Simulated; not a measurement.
## The HfGe2N4 monolayer under a gate

How does the HfGe2N4 monolayer take up charge from its gate?

Main program and level: unnamed code; plane-wave DFT, PBE-D3(BJ), built-in PAW.

## Step 1: The structure

The cell holds 7 atoms: 4 N, 2 Ge and 1 Hf. Its edges and angles: a = 3.020 Å, b = 3.020 Å, c = 46.447 Å, α = 90.0°, β = 90.0°, γ = 120.0°. Vacuum lies along c.

Structure file:

```xyz
7
Lattice="3.0200 0.0000 0.0000 -1.5100 2.6154 0.0000 0.0000 0.0000 46.4470" Properties=species:S:1:pos:R:3
N     0.0000    0.0000   19.3500
Ge    0.0000    1.7436   19.9378
N     0.0000    1.7436   21.7778
Hf    0.0000    0.0000   23.2235
N     0.0000    1.7436   24.6692
Ge    0.0000    1.7436   26.5092
N     0.0000    0.0000   27.0970
```

## Step 2: Relaxing the slab

The starting cell is a guess, so the in-plane lattice and the atoms are relaxed first, with the slab cut off from its images along the normal.

input.yaml

```yaml
crystal:
  lattice:
    - [3.02, 0.0, 0.0]
    - [-1.51, 2.6153967194, 0.0]
    - [0.0, 0.0, 46.4469581177]
  atoms:
    - { symbol: "N", position: [0.0, 0.0, 0.4166042467] }
    - { symbol: Ge, position: [0.3333333333, 0.6666666667, 0.4292587703] }
    - { symbol: "N", position: [0.3333333333, 0.6666666667, 0.4688738511] }
    - { symbol: Hf, position: [0.0, 0.0, 0.5] }
    - { symbol: "N", position: [0.3333333333, 0.6666666667, 0.5311261489] }
    - { symbol: Ge, position: [0.3333333333, 0.6666666667, 0.5707412297] }
    - { symbol: "N", position: [0.0, 0.0, 0.5833957533] }
  periodic: [true, true, false]
kpoints:
  mp_grid: { grid: [12, 12, 1] }
hamiltonian:
  xc: pbe
  dispersion: d3bj
scf:
  occupations: { method: fermi_dirac, width: 0.05 }
  convergence: { dr2_threshold: 1.0e-09 }
relax:
  f_tol: 0.004
  max_steps: 90
  cell: {}
output:
  write_potential: true
  write_density: true
  volumetric_format: npy
```

Launch:

```console
$ dft run input.yaml --threads 4 --pin off --max-ram 16384MiB --backend cpu --events-out ev --progress --plain --runs-dir out
```

Numbers of over 12 decimals in the logs are rounded to 6 here.

What it wrote:

```text
Warning: relax.cell: scf.convergence.dr2_threshold = 1e-9 eV is looser than the 2.22254309702e-10 eV advised for a relaxation that steers and ends on the stress (1e-10 eV for each atom of the cell: 7, times the square of relax.cell.stress_2d_tol = 0.05 N/m over 17.7 Å (the atoms' height at the walk's start and 5 Å past either face), 2.817e-2 GPa, over a crystal's default 0.05). What an SCF threshold leaves in a stress goes as its square root, and in the free energy as the threshold itself, and one threshold admits the most on a small cell: [figures from the program's tests cut] Set scf.convergence.dr2_threshold to 2.22254309702e-10 eV or tighter. [rest of the remark cut]
Engine: dft, x86_64-unknown-linux-gnu
Pseudopotentials: kind: paw
Pseudopotential: N, paw, valence charge 5, recommended cutoff 420 eV (normal), N.paw
Pseudopotential: Ge, paw, valence charge 14, recommended cutoff 420 eV (normal), Ge.paw
Pseudopotential: Hf, paw, valence charge 26, recommended cutoff 420 eV (normal), Hf.paw
Functional definition: PBE
  parameter kappa = 0.804
  parameter beta = 0.066725
  exchange = pbe_x(kappa = kappa, mu = beta*pi^2/3)
  correlation = pbe_c(beta = beta)
Crystal: 7 atoms, lattice volume = 366.861 Å³
Basis set: ecut = 420 eV, 7031 PW (Γ), exchange–correlation on 48×48×640 points (8 copies of the dense FFT grid, shifted against one another)
Bands: 45, of which v1, the nominal top of the filled ones, is band 37 counted from 1 (36 counted from 0)
Symmetry: 12 space group operations
Space group: P-6m2 (ITA 187), of the structure as read, at distance tolerance 7.2e-5 Å
k-points: 19 of 144 (time reversal used)
Non-local potential: N, projectors of the file, l = 0: 2, l = 1: 2, l = 2: 1
Non-local potential: Ge, projectors of the file, l = 0: 2, l = 1: 2, l = 2: 3, l = 3: 1
Non-local potential: Hf, projectors of the file, l = 0: 3, l = 1: 2, l = 2: 2, l = 3: 3
PAW form: soft (Blöchl's): semilocal exchange-correlation on the pseudo side does not see the compensation charge
PAW one-centre angular grid: N, 110 points (default); XC on 64 Gauss nodes
PAW one-centre angular grid: Ge, 590 points (default); XC on 64 Gauss nodes
PAW one-centre angular grid: Hf, 590 points (default); XC on 64 Gauss nodes
Initial density: superposition of atomic densities (neutral atoms: chi_scale 0, normalization atom), corrected by the library's trained network
Initial wavefunctions: pseudopotential atomic-orbital guess
Functional: x = pbe(κ = 0.804, μ = 0.219515), c = pbe(β = 0.066725)
SCF iter   1: F=—  HF=-25850.473993 eV  |F-HF|=—  |Δ(HF+E_count)|=         —  Δρ=4.07e-3  dr2=7.01e-2  ethr=1.77e-3  ⟨swp⟩=11.9  Hψ=5423  notcnv=0  defer=25
preconditioner: auto → Resta (q_TF=auto, 2.089 Å⁻¹)  ε∞=1.7  [insulator: Δε(μ)=0.842 eV  Ē_g=19.575 eV  σ=0.050 eV  W_gap=1.00  n_scr=30 (ndim 8)  ℏωp=16.5 eV  f_vac=0.765  D(μ)=0.00/eV (n_scr^D=0)  ε∞_Penn≈1.7  vacuum switching on, ρ_ref=2.8e-2 e/Å³]
SCF iter   2: F=—  HF=-25850.471580 eV  |F-HF|=—  |Δ(HF+E_count)|=   2.41e-3  Δρ=2.94e-3  dr2=3.61e-2  ethr=9.48e-5  ⟨swp⟩=4.2  Hψ=2369  notcnv=0  defer=46
SCF iter   3: F=—  HF=-25850.466180 eV  |F-HF|=—  |Δ(HF+E_count)|=   5.40e-3  Δρ=1.08e-3  dr2=3.82e-3  ethr=4.87e-5  ⟨swp⟩=3.0  Hψ=1566  notcnv=0  defer=46
SCF iter   4: F=—  HF=-25850.468102 eV  |F-HF|=—  |Δ(HF+E_count)|=   1.92e-3  Δρ=5.37e-4  dr2=4.02e-3  ethr=5.16e-6  ⟨swp⟩=3.3  Hψ=1990  notcnv=0  defer=46
SCF iter   5: F=—  HF=-25850.467594 eV  |F-HF|=—  |Δ(HF+E_count)|=   5.07e-4  Δρ=1.32e-4  dr2=3.01e-5  ethr=5.16e-6  ⟨swp⟩=3.0  Hψ=1260  notcnv=0  defer=46
SCF iter   6: F=—  HF=-25850.467658 eV  |F-HF|=—  |Δ(HF+E_count)|=   6.33e-5  Δρ=9.73e-5  dr2=1.63e-5  ethr=4.07e-8  ⟨swp⟩=4.2  Hψ=2338  notcnv=0  defer=46
SCF iter   7: F=—  HF=-25850.467669 eV  |F-HF|=—  |Δ(HF+E_count)|=   1.13e-5  Δρ=3.27e-5  dr2=2.51e-6  ethr=2.20e-8  ⟨swp⟩=2.8  Hψ=1739  notcnv=0  defer=46
SCF iter   8: F=—  HF=-25850.467735 eV  |F-HF|=—  |Δ(HF+E_count)|=   6.62e-5  Δρ=1.01e-5  dr2=2.80e-7  ethr=3.39e-9  ⟨swp⟩=3.6  Hψ=1878  notcnv=0  defer=46
SCF iter   9: F=—  HF=-25850.467735 eV  |F-HF|=—  |Δ(HF+E_count)|=   7.35e-8  Δρ=3.55e-6  dr2=3.02e-8  ethr=3.79e-10  ⟨swp⟩=3.0  Hψ=1827  notcnv=0  defer=46
SCF iter  10: F=—  HF=-25850.467735 eV  |F-HF|=—  |Δ(HF+E_count)|=   2.80e-8  Δρ=9.62e-7  dr2=2.52e-9  ethr=4.08e-11  ⟨swp⟩=3.6  Hψ=2101  notcnv=0  defer=46
SCF iter  11: F=-25850.467735 eV  HF=-25850.467735 eV  |F-HF|=8.99e-10  |Δ(HF+E_count)|=   6.19e-9  Δρ=4.59e-7  dr2=9.96e-10  ethr=1.35e-12  ⟨swp⟩=13.6  Hψ=7807  notcnv=0
SCF 1 converged in 11 iterations: F = -25850.467735 eV  dr2 = 9.96e-10
  greatest PAW one-centre occupation: 0.999 electrons in one spin orbital (limit 2), on the Ge atom at site 5 (counted from 0), in its partial waves of l = 2
relax step   1: F+E_penalty+E_count = -25850.46773513 eV  Δ(F+E_penalty+E_count) = +0.000e0 eV  max|allowed force component| = 4.086e0 eV/Å  Δτ_max = 0.0000 Å  P = +17.310 N/m  Ω = 366.861 Å³  fix = [c, alpha, beta]  reactions: c +0.000 N/m  (11 SCF iters, accepted)
Crystal: 7 atoms, lattice volume = 378.939 Å³
Basis set: ecut = 420 eV, 7367 PW (Γ), exchange–correlation on 48×48×640 points (8 copies of the dense FFT grid, shifted against one another)
Initial density: handed on by an earlier stage of this run
Initial wavefunctions: those handed on with the density
iter 1 solved again at ethr=1.60e-3 eV; its pass at ethr=3.10e-3 eV (dr2=1.18e0 eV) is discarded
SCF iter   1: F=—  HF=-25851.868667 eV  |F-HF|=—  |Δ(HF+E_count)|=         —  Δρ=1.69e-2  dr2=1.19e0  ethr=1.60e-3  ⟨swp⟩=2.9  Hψ=6215  notcnv=0
preconditioner: auto → Resta (q_TF=auto, 2.078 Å⁻¹)  ε∞=1.7  [insulator: Δε(μ)=1.528 eV  Ē_g=19.654 eV  σ=0.050 eV  W_gap=1.00  n_scr=30 (ndim 8)  ℏωp=16.2 eV  f_vac=0.776  D(μ)=0.00/eV (n_scr^D=0)  ε∞_Penn≈1.7  vacuum switching on, ρ_ref=2.8e-2 e/Å³]
SCF iter   2: F=—  HF=-25851.653859 eV  |F-HF|=—  |Δ(HF+E_count)|=   2.15e-1  Δρ=7.61e-3  dr2=3.90e-1  ethr=1.60e-3  ⟨swp⟩=5.5  Hψ=2571  notcnv=0  defer=37
SCF iter   3: F=—  HF=-25851.592710 eV  |F-HF|=—  |Δ(HF+E_count)|=   6.11e-2  Δρ=5.39e-3  dr2=9.07e-2  ethr=5.27e-4  ⟨swp⟩=6.2  Hψ=1967  notcnv=0  defer=47
SCF iter   4: F=—  HF=-25851.585824 eV  |F-HF|=—  |Δ(HF+E_count)|=   6.89e-3  Δρ=2.61e-3  dr2=2.29e-2  ethr=1.23e-4  ⟨swp⟩=3.9  Hψ=1772  notcnv=0  defer=46
SCF iter   5: F=—  HF=-25851.582068 eV  |F-HF|=—  |Δ(HF+E_count)|=   3.76e-3  Δρ=9.22e-4  dr2=1.75e-3  ethr=3.09e-5  ⟨swp⟩=3.2  Hψ=1706  notcnv=0  defer=47
SCF iter   6: F=—  HF=-25851.582210 eV  |F-HF|=—  |Δ(HF+E_count)|=   1.43e-4  Δρ=2.53e-4  dr2=1.20e-4  ethr=2.37e-6  ⟨swp⟩=3.2  Hψ=1694  notcnv=0  defer=47
[...]
relax step   7: F+E_penalty+E_count = -25851.71747928 eV  Δ(F+E_penalty+E_count) = -2.790e-2 eV  max|allowed force component| = 2.592e-3 eV/Å  Δτ_max = 0.0000 Å  P = +0.583 N/m  Ω = 393.751 Å³  fix = [c, alpha, beta]  reactions: c +0.000 N/m  stress off target by 5.83e-1 N/m on what of the cell is left free  SCF on the basis re-selected at this cell (its energy is not comparable with the rows above)  (10 SCF iters)
[...]
relax step   8: F+E_penalty+E_count = -25851.71727226 eV  Δ(F+E_penalty+E_count) = +2.070e-4 eV  max|allowed force component| = 2.574e-3 eV/Å  Δτ_max = 0.0019 Å  P = +0.051 N/m  Ω = 394.571 Å³  energy of the carried Pulay correction = -5.517e-4 eV  fix = [c, alpha, beta]  reactions: c +0.000 N/m  (9 SCF iters, accepted)
[...]
relax step   9: F+E_penalty+E_count = -25851.71722568 eV  Δ(F+E_penalty+E_count) = +4.658e-5 eV  max|allowed force component| = 1.727e-5 eV/Å  Δτ_max = 0.0001 Å  P = +0.000 N/m  Ω = 394.644 Å³  energy of the carried Pulay correction = -6.009e-4 eV  fix = [c, alpha, beta]  reactions: c +0.000 N/m  (5 SCF iters, accepted)
iter 1 solved again at ethr=9.99e-8 eV; its pass at ethr=3.10e-3 eV (dr2=7.39e-5 eV) is discarded
SCF iter   1: F=—  HF=-25851.714206 eV  |F-HF|=—  |Δ(HF+E_count)|=         —  Δρ=9.85e-5  dr2=8.28e-7  ethr=9.99e-8  ⟨swp⟩=6.9  Hψ=9721  notcnv=0
preconditioner: auto → Resta (q_TF=auto, 2.064 Å⁻¹)  ε∞=1.7  [insulator: Δε(μ)=1.643 eV  Ē_g=19.449 eV  σ=0.050 eV  W_gap=1.00  n_scr=30 (ndim 8)  ℏωp=15.9 eV  f_vac=0.774  D(μ)=0.00/eV (n_scr^D=0)  ε∞_Penn≈1.7  vacuum switching on, ρ_ref=2.7e-2 e/Å³]
SCF iter   2: F=—  HF=-25851.716400 eV  |F-HF|=—  |Δ(HF+E_count)|=   2.19e-3  Δρ=4.93e-5  dr2=2.29e-7  ethr=1.12e-9  ⟨swp⟩=4.1  Hψ=2245  notcnv=0
SCF iter   3: F=—  HF=-25851.717759 eV  |F-HF|=—  |Δ(HF+E_count)|=   1.36e-3  Δρ=8.13e-6  dr2=1.56e-7  ethr=3.09e-10  ⟨swp⟩=4.8  Hψ=2500  notcnv=0
SCF iter   4: F=—  HF=-25851.717837 eV  |F-HF|=—  |Δ(HF+E_count)|=   7.81e-5  Δρ=6.77e-7  dr2=4.88e-9  ethr=2.11e-10  ⟨swp⟩=3.4  Hψ=1723  notcnv=0
iter 5 met the thresholds in force, and the SCF goes on: an eigenvalue changes by 2.23 meV, over its tolerance of 1.27 meV (output.eigenvalues, Limitations)
SCF iter   5: F=-25851.717839 eV  HF=-25851.717839 eV  |F-HF|=2.88e-7  |Δ(HF+E_count)|=   1.50e-6  Δρ=2.70e-7  dr2=9.53e-10  ethr=1.35e-12  ⟨swp⟩=23.2  Hψ=8522  notcnv=0
iter 6 met the thresholds in force, and the SCF goes on: an eigenvalue changes by 1.79 meV, over its tolerance of 1.05 meV (output.eigenvalues, Limitations)
SCF iter   6: F=-25851.717839 eV  HF=-25851.717839 eV  |F-HF|=1.30e-7  |Δ(HF+E_count)|=   1.60e-7  Δρ=1.60e-7  dr2=2.47e-10  ethr=1.29e-12  ⟨swp⟩=10.7  Hψ=6206  notcnv=0
Mixer restart at iter 6: flushing history
SCF iter   7: F=-25851.717839 eV  HF=-25851.717839 eV  |F-HF|=3.55e-9  |Δ(HF+E_count)|=   1.30e-7  Δρ=5.60e-7  dr2=3.73e-9  ethr=1.00e-12  ⟨swp⟩=3.4  Hψ=1765  notcnv=0  κ⁻¹=1.0e0(r=1)
SCF iter   8: F=-25851.717839 eV  HF=-25851.717839 eV  |F-HF|=2.76e-10  |Δ(HF+E_count)|=  6.22e-10  Δρ=7.99e-8  dr2=6.25e-11  ethr=1.00e-12  ⟨swp⟩=11.5  Hψ=7065  notcnv=0
SCF 10 converged in 8 iterations: F = -25851.717839 eV  dr2 = 6.25e-11
relax step  10: F+E_penalty+E_count = -25851.71783913 eV  Δ(F+E_penalty+E_count) = -6.135e-4 eV  max|allowed force component| = 7.722e-5 eV/Å  Δτ_max = 0.0000 Å  P = +0.004 N/m  Ω = 394.644 Å³  fix = [c, alpha, beta]  reactions: c +0.000 N/m  stress off target by 4.23e-3 N/m on what of the cell is left free  SCF on the basis re-selected at this cell (its energy is not comparable with the rows above)  (8 SCF iters)
basis re-selected at this cell: Δ(F+E_penalty+E_count) = -6.135e-4 eV, ΔP = +0.004 N/m vs the last step (what re-selecting the basis moved, of the pressure what is left beyond the Pulay correction that the steps carried, after the strain that the cell walked since its last selection, with what the two solves' SCF thresholds leave and, on support functions, any second-order correction that the steps lacked; it is no m [...]
WARN: The output density's exchange-correlation potential varies sharply where the density is thin. Do not read a vacuum level from v_tot or v_xc, or from such a field of the output density. On a cell that repeats whose density bears no net charge and no dipole along the vacuum's axis use v_es (v_loc + v_h of the components); under efield.dipole_correction with no amplitude use v_es + v_field, which holds any externa [...]
SCF converged after 8 iterations
an eigenvalue changed by more than its tolerance at an iteration that met the thresholds in force, so the SCF went on 2 times, its first undamped step at iteration 6: the last check found none over its tolerance
Free energy (F): -25851.717839 eV
Harris-Foulkes:  -25851.717839 eV  (|F-HF|=2.76e-10)
Internal energy: -25851.717839 eV  (E = F + TS)
E sigma→0 (E₀):  -25851.717839 eV
Fermi energy:    -5.921032 eV
--- Per-component energies (eV) ---
  E_band       = -1618.197574
  E_kinetic    = 1170.140260
  E_local      = -526095.662400  (includes V_loc(G=0)·N_el)
  E_nonlocal   = -214.243052
  E_hartree    = 261758.661896
  E_xc         = -691.192449
  E_vxc        = -700.897198  (∫ρ·V_xc dr)
  E_paw        = -11485.604184  (= ΣΔE_a)
  E_vpaw       = 705.142703  (= ΣTr[D̂ρ^β])
  E_aug_tail   = 0.000891  (compensation charges beyond the density's cutoff)
  E_ewald      = 249707.699697
  E_disp       = -1.518498  (pairwise vdW)
  E_smearing   = -0.000000  (= −TS)
  E_closure    = -0.000000  (closes the sum)
  Σ components = -25851.717839   (vs F -25851.717839, Δ=0.00e0)
--- Forces (eV/Å), atoms counted from 1 ---
  atom   1  N      0.00000000    -0.00000000    -0.00005861
  atom   2  Ge     0.00000000     0.00000000     0.00004221
  atom   3  N     -0.00000000    -0.00000000     0.00007722
  atom   4  Hf     0.00000000    -0.00000000     0.00000000
  atom   5  N      0.00000000    -0.00000000    -0.00007722
  atom   6  Ge     0.00000000     0.00000000    -0.00004221
  atom   7  N      0.00000000    -0.00000000     0.00005861
  max |Σ_I F_I| component: 4.81e-16 eV/Å
--- 2D stress c σ (N/m, compression-positive) ---
        0.004233       0.000000       0.000000
        0.000000       0.004233       0.000000
        0.000000       0.000000       0.000000
  P = ½ c Tr σ = 0.0042 N/m
--- Band table (eV; the first three rows and the last of 19) ---
  k-point 0: bands = [... 33 lower, -8.3678, -7.3534, -7.3534, -7.0794, -5.1443, -4.0864, -2.4247, -1.5075, ... 4 higher]
  k-point 1: bands = [... 33 lower, -8.3969, -7.5170, -7.4581, -6.8986, -4.6450, -3.7225, -2.8240, -1.1120, ... 4 higher]
  k-point 2: bands = [... 33 lower, -8.2319, -7.7720, -7.7294, -6.9019, -4.0951, -3.2722, -3.0537, -0.7111, ... 4 higher]
  k-point 18: bands = [... 33 lower, -8.9766, -8.8271, -7.4767, -6.7875, -4.2254, -1.7682, -0.6969, -0.6834, ... 4 higher]
  the weakly bound empty levels are not read free of the cell's end (no_gap_told)
--- Relaxed structure (8 steps of the walk, 8 accepted, 2 SCFs on fresh bases) ---
  F+E_penalty+E_count = -25851.71783913 eV   max|allowed force component| = 7.722e-5 eV/Å   (the final SCF, on the basis selected at the relaxed cell)
  cell:  # Å, volume = 394.6437 Å³
    - [3.132266, 0, 0.0]
    - [-1.566133, 2.712622, 0.0]
    - [0.0, 0.0, 46.4469581177]
  atoms:
    - { symbol: N, position: [1.0573552618554993e-17, -5.135725556199063e-17, 0.421052] }
    - { symbol: Ge, position: [0.333333, 0.666667, 0.433504] }
    - { symbol: N, position: [0.333333, 0.666667, 0.473754] }
    - { symbol: Hf, position: [1.0573552618555006e-17, -5.135725556199063e-17, 0.5] }
    - { symbol: N, position: [0.333333, 0.666667, 0.526246] }
    - { symbol: Ge, position: [0.333333, 0.666667, 0.566496] }
    - { symbol: N, position: [1.0573552618554993e-17, -5.135725556199063e-17, 0.578948] }
```

It took 78 s on 4 threads of Intel Xeon Platinum 8375C at 2.90GHz (Ice Lake), shared host; peak memory 0.99 GiB; 5 min of CPU time.

The steps of the relaxation:

```csv
step,energy less that of the first step (eV),largest force component (eV/Å),volume (Å³)
1,0.0000,4.0862,366.86
2,-1.1146,0.3414,378.94
3,-1.2177,0.2318,391.67
4,-1.2211,0.1130,393.50
5,-1.2218,0.0086,393.77
6,-1.2218,0.0004,393.75
7*,-1.2497,0.0026,393.75
8,-1.2495,0.0026,394.57
9,-1.2495,0.0000,394.64
10*,-1.2501,0.0001,394.64
```

Relaxation steps marked * repeat the geometry before them on a plane-wave basis chosen anew for their cell, so energy and pressure can jump there.

Forces are held to the 12 operations that the run works with; a distortion that breaks them can't arise in this run.

```csv
cell as run,before,after,change
a (Å),3.020,3.132,+3.7 %
b (Å),3.020,3.132,+3.7 %
```

The atoms that moved most (Å, along periodic axes as changes of fractional coordinates times the final cell, across vacuum about the mean position):

```csv
atom,dx,dy,dz,length
N3,0.000,0.000,0.227,0.227
N5,0.000,0.000,-0.227,0.227
N1,0.000,0.000,0.207,0.207
N7,0.000,0.000,-0.207,0.207
Ge6,0.000,0.000,-0.197,0.197
Ge2,0.000,0.000,0.197,0.197
```

Final coordinates:

```cif
data_structure
_symmetry_space_group_name_H-M 'P 1'
_symmetry_Int_Tables_number 1
_cell_length_a 3.1323
_cell_length_b 3.1323
_cell_length_c 46.4470
_cell_angle_alpha 90.000
_cell_angle_beta 90.000
_cell_angle_gamma 120.000
_cell_volume 394.64
loop_
_atom_site_label
_atom_site_type_symbol
_atom_site_fract_x
_atom_site_fract_y
_atom_site_fract_z
_atom_site_occupancy
N1 N 0.00000 0.00000 0.42105 1
Ge2 Ge 0.33333 0.66667 0.43350 1
N3 N 0.33333 0.66667 0.47375 1
Hf4 Hf 0.00000 0.00000 0.50000 1
N5 N 0.33333 0.66667 0.52625 1
Ge6 Ge 0.33333 0.66667 0.56650 1
N7 N 0.00000 0.00000 0.57895 1
```

The lattice constant a goes from 3.020 to 3.132 Å.

(Part 1 of 3 ends here.)

[Logs are printed without paths, hosts, clocks, repeated set-up lines and the standing remarks that a program may print on its own settings, such as how far it seeks lower states.]

[Hosts, paths, dates, database ids (printed as entryN), source tags and the programs' standing remarks are cut or masked in the printed files.]

[Maps of the electrostatic potential energy from the program leave out the sawtooth potential of an applied field or a dipole correction, so their vacuum need not be flat; planar profiles and work functions include it.]
